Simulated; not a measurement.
# A ladder of settings on Sn(100)/C(100) interface (94 atoms), part 3 of 3

Aim: see how far forces and energy of Sn(100)/C(100) interface (94 atoms) move when the settings change, and what each change costs. A setting counts as converged where the r.m.s. difference of forces stays under 1 % of the r.m.s. force.

Kohn-Sham DFT, PBE, PAW (set soft_2), plane waves.

The cell: 16 Sn and 78 C. The host structure and its lattice constant were typed by rule, without a check against the phase diagram. Beside vacuum, support functions can miss their usual error bounds without a warning.

So far. Step 8 (Cutoff 250 eV): Forces differ from the reference by 193 meV/Å r.m.s., 17 % of their size, far over a tolerance of 1 %; the energy by +429 meV/atom. The setting is coarser than the default on purpose.

In doubt: Bader basins on short bonds can need a finer grid (step 2), which bears on Bader charges.

### 10. The reference in detail (continued)

ELF in the ca plane at fractional y = 0.248, with atoms of Sn and C within 0.2 Å of it. It is the smooth field of the valence electrons, not physical close to the nuclei.

Ten even steps from '0' (0.00) to '9' (0.91), each cell a mean:
```
00011111000000134310023445555656555566665310
00001110000012345432234887874212467787643100
00000000000123345653347973773100364377321000
00000000001233333454347972552001586354100000
00000000002333101343125886531024799653100000
00000000012332000232002565311367677421111000
00000000002332001333101221112589864101332100
00000000001333223454211121135679842124664200
00000000001233334654321112468976411356887520
00000110000012345533322114646862001553799731
00001111000001244310122125623641003662699741
00011111000000134300012346866741114787898620
00011111000000134310023456766655445566765310
00001110000011345432223454322478766322221000
00000000000123345654322343100378346300000000
00000000001233333464312565210146368510000000
00000000002332101343115886531125699642100000
00000000012332000332126987874112477786432100
00000000002332001333115888996310146898776310
00000000001333223454212457886631125898888520
00000000001233334654321113568965311466898520
00001110000012345543332100258745510135886410
00011111000000234420122100036426620014665210
00011111000000134300012211136668731124665310
```
Columns run along c (16.0 Å, from fractional 0.17 to 0.85 of the cell), rows up along a (9.1 Å). Atoms in or near the plane, at fractional coordinates: Sn at (0.39, 0.25), Sn at (0.46, 0.00), Sn at (0.40, 0.75), Sn at (0.46, 0.50), C at (0.55, 0.87), C at (0.59, 0.56), C at (0.74, 0.56), C at (0.67, 0.37), C at (0.63, 0.06), C at (0.71, 0.87).

Mean intrinsic-atomic-orbital charges: C -0.03, Sn +0.13 e. Charges this small depend on the projection, at times even in sign. By these charges the region 'Sn' has given 2.1 e to 'C'; where the regions aren't neutral units, this includes their ionic charge. Mean Bader charges: C -0.04, Sn +0.19 e. Within 0.4 eV of the Fermi level the largest share is C p (55 % of the projected weight). The potential slopes across the vacuum by 0.30 eV/Å: the slab bears a dipole, and with periodic images along the normal there is no flat vacuum level to read.

### 11. Local order

These statistics describe the geometry on which the runs were made.

Normalised to the volume that the atoms fill. g(r), total and by pair (bins of 0.1 Å):

| r (Å) | total | C-C | C-Sn | Sn-Sn |
| --- | --- | --- | --- | --- |
| 1.35 | 0.00 | 0.00 | 0.00 | 0.00 |
| 1.45 | 0.93 | 1.34 | 0.00 | 0.00 |
| 1.55 | 9.26 | 13.50 | 0.00 | 0.00 |
| 1.65 | 0.76 | 1.11 | 0.00 | 0.00 |
| 1.75 | 0.00 | 0.00 | 0.00 | 0.00 |
| 1.85 | 0.00 | 0.00 | 0.00 | 0.00 |
| 1.95 | 0.00 | 0.00 | 0.00 | 0.00 |
| 2.05 | 0.00 | 0.00 | 0.00 | 0.00 |
| 2.15 | 0.04 | 0.00 | 0.15 | 0.00 |
| 2.25 | 0.08 | 0.00 | 0.28 | 0.00 |
| 2.35 | 0.00 | 0.00 | 0.00 | 0.00 |
| 2.45 | 2.70 | 3.86 | 0.12 | 0.00 |
| 2.55 | 8.79 | 12.80 | 0.00 | 0.00 |
| 2.65 | 0.12 | 0.08 | 0.20 | 0.00 |
| 2.75 | 0.39 | 0.00 | 0.10 | 12.70 |
| 2.85 | 0.45 | 0.25 | 0.09 | 8.64 |
| 2.95 | 7.10 | 10.30 | 0.08 | 0.00 |
| 3.05 | 0.59 | 0.77 | 0.23 | 0.00 |
| 3.15 | 0.08 | 0.00 | 0.29 | 0.00 |
| 3.25 | 0.02 | 0.00 | 0.07 | 0.00 |
| 3.35 | 0.02 | 0.00 | 0.06 | 0.00 |
| 3.45 | 0.10 | 0.05 | 0.24 | 0.00 |
| 3.55 | 2.46 | 3.53 | 0.11 | 0.00 |
| 3.65 | 0.49 | 0.60 | 0.27 | 0.00 |
| 3.75 | 0.07 | 0.00 | 0.25 | 0.00 |
| 3.85 | 2.68 | 3.83 | 0.14 | 0.00 |
| 3.95 | 1.25 | 1.71 | 0.27 | 0.00 |
| 4.05 | 0.10 | 0.00 | 0.35 | 0.00 |
| 4.15 | 0.06 | 0.00 | 0.21 | 0.00 |
| 4.25 | 0.17 | 0.10 | 0.36 | 0.00 |
| 4.35 | 4.62 | 6.63 | 0.19 | 0.00 |
| 4.45 | 0.93 | 1.24 | 0.22 | 0.69 |
| 4.55 | 1.02 | 0.66 | 0.28 | 17.00 |
| 4.65 | 3.11 | 4.26 | 0.26 | 3.57 |
| 4.75 | 0.14 | 0.04 | 0.41 | 0.00 |
| 4.85 | 0.08 | 0.00 | 0.27 | 0.00 |
| 4.95 | 0.24 | 0.20 | 0.35 | 0.00 |
| 5.05 | 1.94 | 2.70 | 0.31 | 0.00 |
| 5.15 | 0.22 | 0.13 | 0.46 | 0.00 |
| 5.25 | 2.74 | 3.82 | 0.26 | 1.25 |
| 5.35 | 1.13 | 1.05 | 0.35 | 10.70 |
| 5.45 | 0.15 | 0.00 | 0.36 | 1.65 |
| 5.55 | 0.42 | 0.44 | 0.41 | 0.00 |
| 5.65 | 3.02 | 4.25 | 0.36 | 0.00 |

The surroundings of C81, which bears the longest force, nearest first, numbered as they follow in the input and with coordinates relative to it.

| atom | x | y | z | distance (Å) | intrinsic-atomic-orbital charge (e) | Fx | Fy | Fz (eV/Å) |
| --- | --- | --- | --- | --- | --- | --- | --- | --- |
| C81 | 0.00 | 0.00 | 0.00 | 0.00 | 0.00 | -0.19 | 0.15 | 4.13 |
| C80 | 1.04 | 0.69 | -0.86 | 1.52 | 0.02 | -0.05 | 0.78 | -0.09 |
| C20 | -1.05 | -0.68 | -0.86 | 1.52 | 0.02 | -0.27 | -0.26 | 0.44 |
| C58 | 0.69 | -1.06 | 0.98 | 1.60 | -0.04 | -0.48 | 0.61 | -2.88 |
| C22 | -0.72 | 1.07 | 0.97 | 1.62 | -0.05 | 0.43 | -0.74 | -3.11 |
| C55 | -0.36 | -1.75 | -1.71 | 2.47 | 0.03 | -0.23 | 0.62 | -0.42 |
| C49 | 1.73 | -0.34 | -1.74 | 2.48 | 0.02 | 0.02 | -0.50 | 0.39 |
| C79 | 0.31 | 1.75 | -1.75 | 2.50 | 0.03 | 0.00 | 0.03 | 0.96 |
| C75 | 2.09 | 1.41 | 0.03 | 2.52 | 0.00 | 0.11 | -0.39 | 2.51 |
| C33 | -1.42 | 2.08 | 0.02 | 2.52 | 0.00 | 0.23 | 0.59 | 3.20 |
| C51 | 1.42 | -2.09 | 0.09 | 2.53 | 0.00 | -1.36 | 0.29 | 1.32 |
| C19 | -1.79 | 0.37 | -1.76 | 2.54 | 0.02 | 0.66 | -0.87 | 1.69 |
| C21 | -2.12 | -1.40 | 0.11 | 2.54 | 0.00 | 0.30 | 0.22 | 0.01 |

### 12. What came out

* free energy per atom: -1232.5901 eV/atom
* r.m.s. force component: 1.161 eV/Å
* wall time of the 7 DFT runs: 23 min

**Reading.** No finished run tests a higher cutoff or a denser k-mesh on its own, so convergence there is open, and in a cell without a clear gap sampling can be the largest error. Of the numerical variants, support functions medium (0.054 %) stays within 1 % of the reference; Γ point alone (10 %), cutoff 250 eV (17 %) and cutoff 200 eV (49 %) lie over 1 %. Among the changes of functional, dispersion, potentials or spin set against this reference, functional LDA moves the forces most, by 156 meV/Å r.m.s. (13 %). Differences between support functions and plane waves include what basis error the plane-wave run still has.

13 levels are partly filled, by over 2 % (on the run's k-points): no clear gap opens at this level. Levels of broken or missing bonds inside a gap of the host would look the same.

Caveats: The geometry was built by rule, was displaced at random and isn't relaxed at this level: its force components are 1.2 eV/Å r.m.s. The slab bears a dipole and has periodic images along its normal, so a spurious field crosses the vacuum.

Wall times in the study that this comes from, which may hold more runs than are used here (Sn8C39, 94 atoms), all on 4 threads of Arm Neoverse V2, shared host:

| run | level | k-mesh | cutoff | wall time |
| --- | --- | --- | --- | --- |
| SCF and DOS | PBE | 2×2×1 | 420 eV | 6.7 min |
| SCF and DOS (altered settings) | PBE | 1×1×1 | 420 eV | 30 s |
| SCF and DOS | r2SCAN+rVV10 | 2×2×1 | 500 eV | 8.1 min |
| SCF | PBE, medium-accuracy support functions | 2×2×1 | 420 eV | 3 min |
| SCF and DOS | LDA | 2×2×1 | 420 eV | 2.7 min |
| SCF and DOS (altered settings) | PBE | 2×2×1 | 200 eV | 63 s |
| SCF and DOS (altered settings) | PBE | 2×2×1 | 250 eV | 84 s |

[Logs are printed without paths, hosts, clocks, repeated set-up lines and the standing remarks that a program may print on its own settings, such as how far it seeks lower states.]

[Hosts, paths, dates, database ids (printed as entryN), source tags and the programs' standing remarks are cut or masked in the printed files.]
